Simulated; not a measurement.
# Simulated STM of Au(533), part 2 of 4

Aim: Tersoff-Hamann images and vacuum spectra of Au(533).

Plane-wave DFT, PBE, built-in PAW (the session's first sound run).

So far, work function, upper face (eV): step 2 (relaxing the slab) 5.21.

### 3. Images and spectra

This step: plane-wave DFT, PBE, built-in PAW; Tersoff-Hamann images.

In the Tersoff-Hamann model the current follows the density of the states between the Fermi level and the bias, at the tip's place. That density is a faint tail, so the mesh is dense, empty bands are added and converged tightly, and narrow windows give the spectrum.

input.yaml reads:

```yaml
crystal:
  lattice:
    - [2.88499567, -8.0e-10, 0.0]
    - [-1.4424978325, 9.4590908704, 0.0]
    - [0.0, 0.0, 23.2219416696]
  atoms:
    - { symbol: Au, position: [0.11627907, 0.23255814, 0.3660331303] }
    - { symbol: Au, position: [0.488372095, 0.97674419, 0.3928265042] }
    - { symbol: Au, position: [0.860465115, 0.72093023, 0.4196198782] }
    - { symbol: Au, position: [0.2361193704, 0.4706647009, 0.4356491761] }
    - { symbol: Au, position: [0.6141696605, 0.2270448739, 0.4774457221] }
    - { symbol: Au, position: [0.9784254639, 0.956045017, 0.5043890223] }
    - { symbol: Au, position: [0.3414921019, 0.6817449869, 0.5278134664] }
    - { symbol: Au, position: [0.7203923416, 0.4401212739, 0.5724487754] }
    - { symbol: Au, position: [0.0961996854, 0.1898503525, 0.5890901583] }
    - { symbol: Au, position: [0.4745964606, 0.9465512967, 0.6178728916] }
    - { symbol: Au, position: [0.8493697408, 0.6960732594, 0.6347965742] }
kpoints:
  mp_grid: { grid: [22, 8, 1] }
hamiltonian:
  xc: pbe
scf:
  occupations: { method: fermi_dirac, width: 0.05 }
  convergence: { dr2_threshold: 1.0e-09 }
  n_extra_bands: 23
efield:
  axis: 3
  dipole_correction: true
  ramp_position: 0.97
  ramp_width: 0.06
output:
  band_densities:
    - { e_range: [-0.05, 0] }
    - { e_range: [-0.4, 0] }
    - { e_range: [-1.2, 0] }
    - { e_range: [0, 0.05] }
    - { e_range: [0, 0.4] }
    - { e_range: [0, 1.2] }
    - { e_range: [-2.0, -1.8] }
    - { e_range: [-1.8, -1.6] }
    - { e_range: [-1.6, -1.4] }
    - { e_range: [-1.4, -1.2] }
    - { e_range: [-1.2, -1.0] }
    - { e_range: [-1.0, -0.8] }
    - { e_range: [-0.8, -0.6] }
    - { e_range: [-0.6, -0.4] }
    - { e_range: [-0.4, -0.2] }
    - { e_range: [-0.2, 0.0] }
    - { e_range: [0.0, 0.2] }
    - { e_range: [0.2, 0.4] }
    - { e_range: [0.4, 0.6] }
    - { e_range: [0.6, 0.8] }
    - { e_range: [0.8, 1.0] }
    - { e_range: [1.0, 1.2] }
    - { e_range: [1.2, 1.4] }
    - { e_range: [1.4, 1.6] }
    - { e_range: [1.6, 1.8] }
    - { e_range: [1.8, 2.0] }
  band_residual_tolerance: 0.0001
  dos: { projected: true, e_range: [-5, 4] }
  write_potential: true
  write_density: true
  volumetric_format: npy
```

The run is started by

```sh
$ dft run input.yaml --threads 4 --pin off --max-ram 12288MiB --backend cpu --events-out ev --progress --plain --runs-dir out
```

Numbers of over 12 decimals in the logs are rounded to 6 here.

The program printed:

```text
[...]
Crystal: 11 atoms, lattice volume = 633.714 Å³
Basis set: ecut = 420 eV, 12355 PW (Γ)
Bands: 128, of which v1, the nominal top of the filled ones, is band 105 counted from 1 (104 counted from 0)
Symmetry: 1 space group operations
[...]
k-points: 90 of 176 (time reversal used)
[...]
SCF iter   1: F=—  HF=-144639.994705 eV  |F-HF|=—  |Δ(HF+E_count)|=         —  Δρ=1.63e-3  dr2=1.18e-1  ethr=1.77e-3  p=-0.000 e·Å  D=-4.84e-5 V/Å  ΔV_dip=0.00 eV  dr2_dipole=8.22e-5  V_vac-E_F(+/−)=4.88/4.88 eV  ⟨swp⟩=7.2  Hψ=48009  notcnv=0  defer=729
[...]
SCF iter  10: F=-144640.015010 eV  HF=-144640.015010 eV  |F-HF|=4.95e-10  |Δ(HF+E_count)|=   3.06e-9  Δρ=1.48e-7  dr2=1.39e-10  ethr=1.00e-12  p=-0.003 e·Å  D=-8.85e-4 V/Å  ΔV_dip=0.02 eV  dr2_dipole=2.16e-14  V_vac-E_F(+/−)=5.20/5.18 eV  ⟨swp⟩=21.6  Hψ=53477  notcnv=0
SCF 1 converged in 10 iterations: F = -144640.015010 eV  dr2 = 1.39e-10
[...]
SCF converged after 10 iterations
Free energy (F): -144640.015010 eV
[...]
Internal energy: -144639.986504 eV  (E = F + TS)
E sigma→0 (E₀):  -144640.000757 eV
Entropy (-TS):   -0.028507 eV (-2.592 meV/atom)
Fermi energy:    2.360310 eV
Dipole field:    D = -0.000885 V/Å  (p = -0.003099 e·Å, saw-weighted, corrected)
Work function:   Φ+ = 5.2027 eV   Φ− = 5.1822 eV
[...]
--- Band table (eV; the first three rows and the last of 90) ---
  k-point 0: bands = [... 101 lower, 0.5636, 0.6319, 0.8607, 0.9644, 1.2601, 2.0739, 2.9308, 3.3512, ... 19 higher]
  k-point 1: bands = [... 101 lower, 0.5736, 0.6186, 0.8813, 0.9843, 1.3207, 1.9806, 2.8694, 3.0625, ... 19 higher]
  k-point 2: bands = [... 101 lower, 0.6047, 0.7652, 0.9240, 1.0285, 1.4900, 1.7760, 2.3403, 2.9935, ... 19 higher]
  k-point 89: bands = [... 101 lower, 2.7620, 3.2452, 3.5482, 3.6173, 3.6965, 4.6314, 4.8091, 4.9607, ... 19 higher]
--- Band densities, each state counted as filled ---
  window                                       electrons  max residual (eV)  cut levels
  e_range: [-0.05, 0]                           0.306818             4.0e-6           0
  e_range: [-0.4, 0]                            1.272727             4.0e-6           0
  e_range: [-1.2, 0]                            4.204545             4.0e-6           0
  e_range: [0, 0.05]                            0.272727             4.3e-6           0
  e_range: [0, 0.4]                             1.568182             2.2e-5           0
  e_range: [0, 1.2]                             4.318182             4.9e-5           0
  e_range: [-2, -1.8]                           6.488636             2.5e-6           0
  e_range: [-1.8, -1.6]                         3.988636             2.2e-6           0
  e_range: [-1.6, -1.4]                         2.125000             1.8e-6           0
  e_range: [-1.4, -1.2]                         1.159091             2.5e-6           0
  e_range: [-1.2, -1]                           0.784091             1.9e-6           0
  e_range: [-1, -0.8]                           0.625000             1.5e-6           0
  e_range: [-0.8, -0.6]                         0.477273             9.4e-7           0
  e_range: [-0.6, -0.4]                         1.045455             2.5e-6           0
  e_range: [-0.4, -0.2]                         0.670455             2.5e-6           0
  e_range: [-0.2, 0]                            0.602273             4.0e-6           0
  e_range: [0, 0.2]                             0.477273             1.7e-5           0
  e_range: [0.2, 0.4]                           1.090909             2.2e-5           0
  e_range: [0.4, 0.6]                           0.568182             2.8e-5           0
  e_range: [0.6, 0.8]                           0.727273             3.6e-5           0
  e_range: [0.8, 1]                             0.681818             4.1e-5           0
  e_range: [1, 1.2]                             0.772727             4.9e-5           0
  e_range: [1.2, 1.4]                           0.852273             3.2e-5           0
  e_range: [1.4, 1.6]                           0.534091             2.3e-5           0
  e_range: [1.6, 1.8]                           0.795455             2.8e-5           0
  e_range: [1.8, 2]                             0.670455             2.7e-5           0
```

The job ended after 5.5 min (4 threads of Arm Neoverse V2, shared host; peak memory 6.8 GiB).

In the SCF lines HF is the Harris–Foulkes energy and dr2 the Hartree energy of the density residual, in eV; the loop may stop once dr2 is under the threshold and the program's other checks hold. Hψ counts applications of the Hamiltonian.

Numbers from this step:

```
energy at zero smearing        : -144640.0008 eV
work function, upper face      : 5.203 eV
work function, lower face      : 5.182 eV
dipole along the normal        : -0.003099 e·Å
decay constant at -0.05 V      : 1.219 Å⁻¹
decay constant at -0.4 V       : 1.232 Å⁻¹
decay constant at -1.2 V       : 1.260 Å⁻¹
decay constant at +0.05 V      : 1.229 Å⁻¹
decay constant at +0.4 V       : 1.242 Å⁻¹
decay constant at +1.2 V       : 1.148 Å⁻¹
step between the vacuum levels : 0.02055 eV
```

Tip height over the top atom over a1 and a2. Constant current at the density 7.176e-08 e/Å^3, sample bias +0.05 V.

Ten even steps from '_' (4.16 Å) to '@' (5.34 Å):
```
****************************************
########################################
%%%%%%%%%%%%%%%%%%%%%%%%%%%%%%%%%%%%%%%%
@@@@@@@@@@@@@@@@@@@@@@@@@@@@@@@@@@@@@@@@
@@@@@@@@@@@@@@@@@@@@@@@@@@@@@@@@@@@@@@@@
@@@@@@@@@@@@@@@@@@@@@@@@@@@@@@@@@@@@@@@@
@@@@@@@@@@@@@@@@@@@@@@@@@@@@@@@@@@@@@@@@
@@@@@@@@@@@@@@@@@@@@@@@@@@@@@@@@@@@@@@@@
@@@@@@@@@@@@@@@@@@@@@@@@@@@@@@@@@@@@@@@@
%%%%%%%%%%%%%%%%%%%%%%%%%%%%%%%%%%%%%%%%
######************######################
++++++++++++++++++++++++++++++++++++++++
----------------------------------------
::::::::::::::::::::::::::::::::::::::::
________________________________________
________________________________________
________________________________________
________________________________________
........................................
::::::::::::::::::::::::::::::::::::::::
========================================
++++++++++++++++++++++++++++++++++++++++
```
Columns: a1 from 0 to 0.95; rows upwards: a2 from 0 to 0.984.

Tip height over the top atom over a1 and a2. Constant current at the density 2.526e-07 e/Å^3, sample bias +0.4 V.

Ten even steps from '0' (4.23 Å) to '9' (5.33 Å):
```
66666666666666666666
77777777777777777777
88888888888888888888
99999999999999999999
99999999999999999999
99999999999999999999
99999999999999999999
99999999999999999999
99888888888899999999
88888777888888888888
66666666666666666666
55555555555555555555
33333333333333333333
11111111111111111111
00000000000000000000
00000000000000000000
00000000000000000000
11111111111111111111
22222222222222222222
33333333333333333333
44444444444444444444
55555555555555555555
```
Columns: a1 from 0 to 0.95; rows upwards: a2 from 0 to 0.984.

Tip height over the top atom over a1 and a2. Constant current at the density 3.413e-07 e/Å^3, sample bias -0.4 V.

Ten even steps from '_' (4.18 Å) to '@' (5.34 Å):
```
****************************************
########################################
%%%%%%%%%%%%%%%%%%%%%%%%%%%%%%%%%%%%%%%%
@@@@@@@@@@@@@@@@@@@@@@@@@@@@@@@@@@@@@@@@
@@@@@@@@@@@@@@@@@@@@@@@@@@@@@@@@@@@@@@@@
@@@@@@@@@@@@@@@@@@@@@@@@@@@@@@@@@@@@@@@@
@@@@@@@@@@@@@@@@@@@@@@@@@@@@@@@@@@@@@@@@
@@@@@@@@@@@@@@@@@@@@@@@@@@@@@@@@@@@@@@@@
%%%%%%%%%%%%%%%%%%%%%%%%%%%%%%%%%%%%%%%%
########################################
****************************************
======================++++++++++++++++++
----------------------------------------
........................................
________________________________________
________________________________________
________________________________________
________________________________________
..................::::::::::::..........
----------------------------------------
========================================
++++++****************************++++++
```
Columns: a1 from 0 to 0.95; rows upwards: a2 from 0 to 0.984.

Tip height over the top atom over a1 and a2. Constant current at the density 6.802e-07 e/Å^3, sample bias -1.2 V.

Ten even steps from '0' (4.35 Å) to '9' (5.30 Å):
```
66666666666666666666
77777777777777777777
88888888888888888888
99999999999999999999
99999999999999999999
99999999999999999999
99999999999999999999
99999999999999999999
88888888888888888888
77777777777777777777
66666666666666666666
44444444444444444444
22222222222222222222
00000000000000000000
00000000000000000000
00000000000000000000
00000000000000000000
11111111111111111111
22222222222222222222
33333333333333333333
44444455555555544444
66666666666666666666
```
Columns: a1 from 0 to 0.95; rows upwards: a2 from 0 to 0.984.

Density over a1 and a2. Constant height 5 Å over the top atom, sample bias -1.2 V.

Ten even steps from '0' (0.14 × 1e-6 e/Å³) to '9' (1.50 × 1e-6 e/Å³):
```
33333333333333333333
55555555555555555555
66666666666666666666
88888888888888888888
99999999999999999999
99999999999999999999
99999999999999999999
88888888888888888888
66666666666666666666
44444444444445555554
33333333333333333333
11111111111111111111
00000000000000000000
00000000000000000000
00000000000000000000
00000000000000000000
00000000000000000000
00000000000000000000
00000000000000000000
11111111111111111111
22222222222222222222
33333333333333333333
```
Columns: a1 from 0 to 0.95; rows upwards: a2 from 0 to 0.984.

The local density of states 4 A over the top atom by energy, zero at the Fermi level; values in e/(Å³ eV):

| energy (eV) | mean over the cell | over Au (atom 11) |
| --- | --- | --- |
| -1.90 | 5.2e-6 | 1.5e-5 |
| -1.70 | 2.7e-6 | 7.3e-6 |
| -1.50 | 2.5e-6 | 6.2e-6 |
| -1.30 | 3.1e-6 | 6.1e-6 |
| -1.10 | 4.6e-6 | 9.0e-6 |
| -0.90 | 5.6e-6 | 1.1e-5 |
| -0.70 | 4.9e-6 | 9.4e-6 |
| -0.50 | 7.6e-6 | 1.7e-5 |
| -0.30 | 1.2e-5 | 2.9e-5 |
| -0.10 | 8.6e-6 | 2.1e-5 |
| -0.03 | 2.0e-5 | 4.9e-5 |
| 0.03 | 1.7e-5 | 4.4e-5 |
| 0.10 | 5.8e-6 | 1.3e-5 |
| 0.30 | 9.7e-6 | 2.4e-5 |
| 0.50 | 8.5e-6 | 1.9e-5 |
| 0.70 | 2.2e-5 | 4.5e-5 |
| 0.90 | 1.9e-5 | 4.1e-5 |
| 1.10 | 2.3e-5 | 5.2e-5 |
| 1.30 | 2.5e-5 | 5.0e-5 |
| 1.50 | 2.4e-5 | 5.9e-5 |
| 1.70 | 5.1e-5 | 1.1e-4 |
| 1.90 | 3.3e-5 | 8.4e-5 |

States from -1.2 to 0 eV. Planar mean of the window's density against height over the top atom:

| height over the top atom (Å) | planar mean of the window's density (e/Å³) |
| --- | --- |
| 1.50 | 0.00321 |
| 1.75 | 0.00190 |
| 2.00 | 0.00110 |
| 2.25 | 6.2e-4 |
| 2.50 | 3.5e-4 |
| 2.75 | 1.9e-4 |
| 3.00 | 1.0e-4 |
| 3.25 | 5.7e-5 |
| 3.50 | 3.1e-5 |
| 3.75 | 1.6e-5 |
| 4.00 | 8.7e-6 |
| 4.25 | 4.6e-6 |
| 4.50 | 2.4e-6 |
| 4.75 | 1.3e-6 |
| 5.00 | 6.8e-7 |
| 5.25 | 3.6e-7 |
| 5.50 | 1.9e-7 |
| 5.75 | 1.0e-7 |
| 6.00 | 5.3e-8 |
| 6.25 | 2.8e-8 |
| 6.50 | 1.5e-8 |
| 6.75 | 7.9e-9 |

Projected DOS per atom over height of the atomic layer and energy from the Fermi level. Layers: Au Au Au2 Au Au Au Au2 Au2 from below.

Ten even steps from '_' (0.10 states/eV) to '@' (3.60 states/eV), each cell a mean:
```
________________
________________
________________
________________
________________
________________
________________
________________
________________
________________
________________
________________
________________
--::--::::::----
@@%%**##@@##**%%
%%##****++++####
%%%%##++++++##%%
%%****====++**##
##****++++++**##
******++++==**++
**##****##++****
----++++++**++++
```
Columns: height of the atomic layer (Å) from 8.5 to 14.5 (not evenly spaced); rows upwards: energy from the Fermi level (eV) from -4.97 to 3.92.

Band density in the ca plane at fractional y = 0.956, with atoms of Au within 0.2 Å of it.

Ten steps, logarithmic in the rise over the least value, from '0' (0.00 × 1e-3 Å⁻³) to '9' (8.39 × 1e-3 Å⁻³), each cell a mean:
```
00000000112344444446889886444444433210000000
00000000123455555445667665445445543210000000
00000000123467788644444454357776653210000000
00000000123568898643444443368997754210000000
00000000123567898643444443358998754210000000
00000000123456677644444454356776653210000000
00000000122445445445667665444445543210000000
00000000112344444446889886444444433210000000
```
Columns run along c (16.0 Å, from fractional 0.16 to 0.85 of the cell), rows up along a (2.9 Å). Atoms in or near the plane, at fractional coordinates: Au at (0.39, 0.49), Au at (0.50, 0.98), Au at (0.62, 0.47).

Band density in the ca plane at fractional y = 0.956, with atoms of Au within 0.2 Å of it.

Ten steps, logarithmic in the rise over the least value, from '0' (0.00 × 1e-2 Å⁻³) to '9' (3.60 × 1e-2 Å⁻³), each cell a mean:
```
00000000112344444446889886434444443210000000
00000000123455566545668665445665543210000000
00000000123567788644556554357887654210000000
00000000123578898743445543368998764210000000
00000000123578898743455543368998754210000000
00000000123567788634556554357877653210000000
00000000123455555445678775445555543210000000
00000000112344444446899986434444433210000000
```
Columns run along c (16.0 Å, from fractional 0.16 to 0.85 of the cell), rows up along a (2.9 Å). Atoms in or near the plane, at fractional coordinates: Au at (0.39, 0.49), Au at (0.50, 0.98), Au at (0.62, 0.47).

Band density in the ca plane at fractional y = 0.956, with atoms of Au within 0.2 Å of it.

Ten steps, logarithmic in the rise over the least value, from '0' (0.00 Å⁻³) to '9' (0.13 Å⁻³), each cell a mean:
```
00000000112344554446889886434555432110000000
00000000112455676434678765346776543210000000
00000000123467798633456543358987653210000000
00000000123567898733444443368997753210000000
00000000123567898733445443368987753210000000
00000000123466788633456654357987653210000000
00000000112455666435678765345665543210000000
00000000112344554346889886434454432110000000
```
Columns run along c (16.0 Å, from fractional 0.16 to 0.85 of the cell), rows up along a (2.9 Å). Atoms in or near the plane, at fractional coordinates: Au at (0.39, 0.49), Au at (0.50, 0.98), Au at (0.62, 0.47).

By hand: a state at energy E under a flat barrier decays with κ = 0.512 √(barrier in eV) Å⁻¹. For the window at +0.05 V the mean barrier is 5.20 − (+0.03) = 5.18 eV, so κ = 1.17 Å⁻¹ for states at the zone centre; the fit gives 1.23 Å⁻¹. It is larger, as for states with momentum along the surface, which decay faster.

Over the biases and setpoints the corrugation runs from 0.95 to 1.4 Å.

[end of part 2 of 4]

[Logs are printed without paths, hosts, clocks, repeated set-up lines and the standing remarks that a program may print on its own settings, such as how far it seeks lower states.]

[Hosts, paths, dates, database ids (printed as entryN), source tags and the programs' standing remarks are cut or masked in the printed files.]
